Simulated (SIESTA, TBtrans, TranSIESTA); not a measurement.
**3 layers of Al in Nb(110), on the host's in-plane sites (partly relaxed at zero bias, lead layers held): electron transport**

Aim: how much does the transmission of 3 layers of Al in Nb(110), on the host's in-plane sites (partly relaxed at zero bias, lead layers held) hang on the level of theory, and what does each level cost? The current runs along the third cell vector; the first and last atoms are layers of the leads.

Calculated with SIESTA 5.4.2, TranSIESTA 5.4.2 and TBtrans 5.4.2; PBE, numerical atomic orbitals (DZP), PseudoDojo norm-conserving files converted to PSML; periodic bulk run, in the first sound run; inputs show where later runs differ.

### Step 1. The structure

The cell holds 16 atoms: 13 Nb and 3 Al. Cell: a = 3.320 Å, b = 2.875 Å, c = 36.864 Å, α = 90.0°, β = 90.0°, γ = 54.7°. Regions: left electrode layer, 4 atoms (4 Nb); scattering region, 8 atoms (5 Nb and 3 Al); right electrode layer, 4 atoms (4 Nb). The structure's axis is c.

### Step 2. Relaxation with the leads held

Contact distances set the coupling to the leads, so they are relaxed before any transport step; the lead layers are held so that they stay copies of the electrode cell.

Input file RELAX.fdf:

```
SystemLabel RELAX
NumberOfAtoms 16
NumberOfSpecies 2
%block ChemicalSpeciesLabel
  1 41 Nb
  2 13 Al
%endblock ChemicalSpeciesLabel
LatticeConstant 1.0 Ang
%block LatticeVectors
  3.320000 0.000000 0.000000
  1.660000 2.347595 0.000000
  0.000000 0.000000 36.863912
%endblock LatticeVectors
AtomicCoordinatesFormat Ang
%block AtomicCoordinatesAndAtomicSpecies
  0.000000 0.000000 1.173797 1
  1.660000 0.000000 3.521392 1
  0.000000 0.000000 5.868986 1
  1.660000 0.000000 8.216581 1
  0.000000 0.000000 10.564175 1
  1.660000 0.000000 12.911770 1
  0.000000 0.000000 15.143098 2
  1.660000 0.000000 17.258159 2
  0.000000 0.000000 19.373220 2
  1.660000 0.000000 21.604548 1
  0.000000 0.000000 23.952142 1
  1.660000 0.000000 26.299737 1
  0.000000 0.000000 28.647331 1
  1.660000 0.000000 30.994926 1
  0.000000 0.000000 33.342520 1
  1.660000 0.000000 35.690115 1
%endblock AtomicCoordinatesAndAtomicSpecies
XC.Functional GGA
XC.Authors PBE
PAO.BasisSize DZP
PAO.EnergyShift 0.01 Ry
PAO.SplitNorm 0.15
Mesh.Cutoff 300 Ry
ElectronicTemperature 800 K
Spin non-polarized
MaxSCFIterations 70
SCF.MustConverge true
SCF.DM.Tolerance 0.0002
SCF.H.Tolerance 0.002 eV
SCF.Mixer.Method Pulay
SCF.Mixer.Weight 0.05
SCF.Mixer.History 10
WriteMullikenPop 1
%block kgrid.MonkhorstPack
  8 0 0 0.0
  0 10 0 0.0
  0 0 2 0.0
%endblock kgrid.MonkhorstPack
Diag.ParallelOverK true
MD.TypeOfRun Broyden
MD.Steps 40
MD.MaxForceTol 0.05 eV/Ang
MD.MaxDispl 0.15 Ang
Geometry.Must.Converge false
WriteForces true
WriteMDXmol true
%block Geometry.Constraints
  atom [1 -- 4]
  atom [13 -- 16]
%endblock Geometry.Constraints
```

On the command line:

```
> OMP_NUM_THREADS=1 mpirun -n 4 siesta RELAX.fdf > relax.out
```

Output:

```text
[set-up: chosen lines alone; mixer, timer, moment and ruler lines and repeats of a warning are left out throughout]
                           *  WELCOME TO SIESTA  *
reinit: Reading from file RELAX.fdf
reinit: System Label: RELAX
Semicore shell(s) with  8 electrons included in the valence for Nb
%block PAO.Basis                 # Define Basis set
# WARNING: This information might be incomplete!
Nb                    5                    # Species label, number of l-shells
 n=4   0   1                         # n, l, Nzeta
   3.051
   1.000
 n=5   0   2                         # n, l, Nzeta
   7.969      5.996
   1.000      1.000
 n=4   1   1                         # n, l, Nzeta
   3.497
   1.000
 n=5   1   1                         # n, l, Nzeta
   7.969
   1.000
 n=4   2   2                         # n, l, Nzeta
   6.142      4.248
   1.000      1.000
Al                    2                    # Species label, number of l-shells
 n=3   0   2                         # n, l, Nzeta
   6.130      4.449
[... further lines left out ...]
   scf:   66    90124.581416   170269.915886   170269.881428**********-24.797966**********
   scf:   67   131963.807282   118243.669420   118243.594359520.495627-21.457918**********
   scf:   68   364611.431006   209815.525105   209815.497613**********-33.229153**********
   scf:   69   844706.706695   146972.455299   146972.432479**********-53.347708**********
   scf:   70   416922.580907   186051.505992   186051.412976**********-40.204110**********
SCF_NOT_CONV: SCF did not converge in maximum number of steps (required).
[...]
Stopping Program from Node:    0
```

Run time: 14 min. Hardware: 4 MPI ranks of Arm Neoverse V1, shared host; peak memory 1.2 GiB.

The run stopped without converging, so none of its numbers is a property of the system.

One of the self-consistent cycles on the way hit its cap; the geometry one move past that of the least force is carried on.

### Step 3. Bulk run of the lead

This step: PBE, numerical atomic orbitals (DZP), PseudoDojo norm-conserving files converted to PSML; periodic bulk run (SIESTA 5.4.2).

System of this step: principal layer of the lead. The structure is cubic, space group Im-3m (No. 229). Conventional cell: a = 3.320 Å, b = 3.320 Å, c = 3.320 Å, α = 90.00°, β = 90.00°, γ = 90.00°. Nb has 8 Nb at 2.88 Å nearest.

First the electrode alone: a periodic run of one principal layer, saved for the self-energies. Its Fermi level is the reference for all that follows.

Input file ELEC.fdf:

```
SystemLabel ELEC
NumberOfAtoms 4
NumberOfSpecies 2
%block ChemicalSpeciesLabel
  1 41 Nb
  2 13 Al
%endblock ChemicalSpeciesLabel
LatticeConstant 1.0 Ang
%block LatticeVectors
  3.320000 0.000000 0.000000
  1.660000 2.347595 0.000000
  0.000000 0.000000 9.390378
%endblock LatticeVectors
AtomicCoordinatesFormat Ang
%block AtomicCoordinatesAndAtomicSpecies
  0.000000 0.000000 1.173797 1
  1.660000 0.000000 3.521392 1
  0.000000 0.000000 5.868986 1
  1.660000 0.000000 8.216581 1
%endblock AtomicCoordinatesAndAtomicSpecies
XC.Functional GGA
XC.Authors PBE
PAO.BasisSize DZP
PAO.EnergyShift 0.01 Ry
PAO.SplitNorm 0.15
Mesh.Cutoff 300 Ry
ElectronicTemperature 300 K
Spin non-polarized
MaxSCFIterations 200
SCF.MustConverge true
SCF.DM.Tolerance 0.0001
SCF.H.Tolerance 0.001 eV
SCF.Mixer.Method Pulay
SCF.Mixer.Weight 0.05
SCF.Mixer.History 10
WriteMullikenPop 1
%block kgrid.MonkhorstPack
  8 0 0 0.0
  0 10 0 0.0
  0 0 10 0.0
%endblock kgrid.MonkhorstPack
Diag.ParallelOverK true
TS.HS.Save true
TS.DE.Save true
```

On the command line:

```
> OMP_NUM_THREADS=1 mpirun -n 4 siesta ELEC.fdf > dzp.lead.out
```

Output:

```text
[set-up: chosen lines alone; mixer, timer, moment and ruler lines and repeats of a warning are left out throughout]
                           *  WELCOME TO SIESTA  *
reinit: Reading from file ELEC.fdf
reinit: System Label: ELEC
Semicore shell(s) with  8 electrons included in the valence for Nb
%block PAO.Basis                 # Define Basis set
# WARNING: This information might be incomplete!
Nb                    5                    # Species label, number of l-shells
 n=4   0   1                         # n, l, Nzeta
   3.051
   1.000
 n=5   0   2                         # n, l, Nzeta
   7.969      5.996
   1.000      1.000
 n=4   1   1                         # n, l, Nzeta
   3.497
   1.000
 n=5   1   1                         # n, l, Nzeta
   7.969
   1.000
 n=4   2   2                         # n, l, Nzeta
   6.142      4.248
   1.000      1.000
Al                    2                    # Species label, number of l-shells
 n=3   0   2                         # n, l, Nzeta
   6.130      4.449
   1.000      1.000
 n=3   1   2 P   1                   # n, l, Nzeta, Polarization, NzetaPol
   7.969      5.883
   1.000      1.000
%endblock PAO.Basis
siesta: System type = bulk
initatomlists: Number of atoms, orbitals, and projectors:      4    76    72
redata: Spin configuration                          = none
redata: Mesh Cutoff                                 =   300.0000 Ry
redata: Max. number of SCF Iter                     =      200
Total number of electrons:    52.000000
siesta: k-grid: Number of k-points = 449
Attempting to read DM from file... Failed...
InitMesh: MESH = 30 x 30 x 100 = 90000
InitMesh: Mesh cutoff (required, used) =   300.000   313.427 Ry
[...]
iscf     Eharris(eV)        E_KS(eV)     FreeEng(eV)     dDmax    Ef(eV) dHmax(eV)
   scf:    1    -6753.920077    -6773.029737    -6773.043103  0.526296 -3.122296  5.699149
   scf:    2    -6774.148938    -6773.594196    -6773.607614  0.037945 -3.204761  5.233260
   scf:    3    -6778.332229    -6776.605354    -6776.622400  0.339897 -4.171601  0.076403
   scf:    4    -6776.608374    -6776.607713    -6776.624326  0.010457 -4.145612  0.102343
   scf:    5    -6776.607936    -6776.607948    -6776.624714  0.003832 -4.204923  0.018670
   scf:    6    -6776.608036    -6776.607994    -6776.624739  0.000463 -4.203969  0.011542
   scf:    7    -6776.608111    -6776.608056    -6776.624757  0.000557 -4.199748  0.000582
mix: Pulay -- inversion failed, > SVD [rank/size] 4 / 6
   scf:    8    -6776.608057    -6776.608056    -6776.624757  0.000004 -4.199766  0.000573
SCF Convergence by DM+H criterion
max |DM_out - DM_in|         :     0.0000036807
max |H_out - H_in|      (eV) :     0.0005730343
SCF cycle converged after 8 iterations
[...]
siesta: E_KS(eV) =            -6776.6081
[...]
Max    0.000004    constrained
[...]
siesta: Final energy (eV):
siesta:  Band Struct. =   -1416.972876
siesta:       Kinetic =    1966.733171
siesta:       Hartree =     814.120893
siesta:         Edftu =       0.000000
siesta:       Eso     =       0.000000
siesta:    Ext. field =       0.000000
siesta:         Exch. =   -1319.419851
siesta:         Corr. =     -99.458149
siesta:     Bulk bias =       0.000000
siesta:   Exch.-corr. =   -1418.878000
siesta:  Ion-electron =   -3939.891243
siesta:       Ion-ion =   -4198.692877
siesta:       Ekinion =       0.000000
siesta: D3 dispersion =       0.000000
siesta:         Total =   -6776.608056
siesta:         Fermi =      -4.199766
[...]
WARNING: BASIS_ENTHALPY and BASIS_HARRIS_ENTHALPY files are deprecated. They will be removed in future releases.
[...]
Mulliken Atomic Populations:
Atom #   charge [q] valence [e]  Species
     1     0.000000   13.000000  Nb
     2    -0.000000   13.000000  Nb
     3     0.000000   13.000000  Nb
     4    -0.000000   13.000000  Nb
--------------------
 Total     0.000000
[...]
Job completed
Job completed
```

Wall time 13 s (4 MPI ranks); peak memory 0.75 GiB.

This step gave:

```
free energy                                    : -6776.6248 eV
Fermi energy                                   : -4.200 eV
orbitals                                       : 76
largest coupling past the next principal layer : 0 eV
```

SIESTA lists orbital radii in bohr. The longest on the lead's atoms, 7.97 bohr, is 4.22 Å, so two such orbitals overlap up to 8.43 Å; the nearest atoms of layers two apart are 11.85 Å apart. The projectors of the pseudopotentials let the Hamiltonian reach a little farther than the overlap.

A principal layer may touch only the next one. The stored Hamiltonian has no element past the next layer.

[end of part 1 of 4]

[Logs are printed without paths, hosts, clocks, repeated set-up lines and the standing remarks that a program may print on its own settings, such as how far it seeks lower states.]

[Hosts, paths, dates, database ids (printed as entryN), source tags and the programs' standing remarks are cut or masked in the printed files.]

[The hand estimate by Mott's formula is printed only where it lies within 25 % of the full integral.]
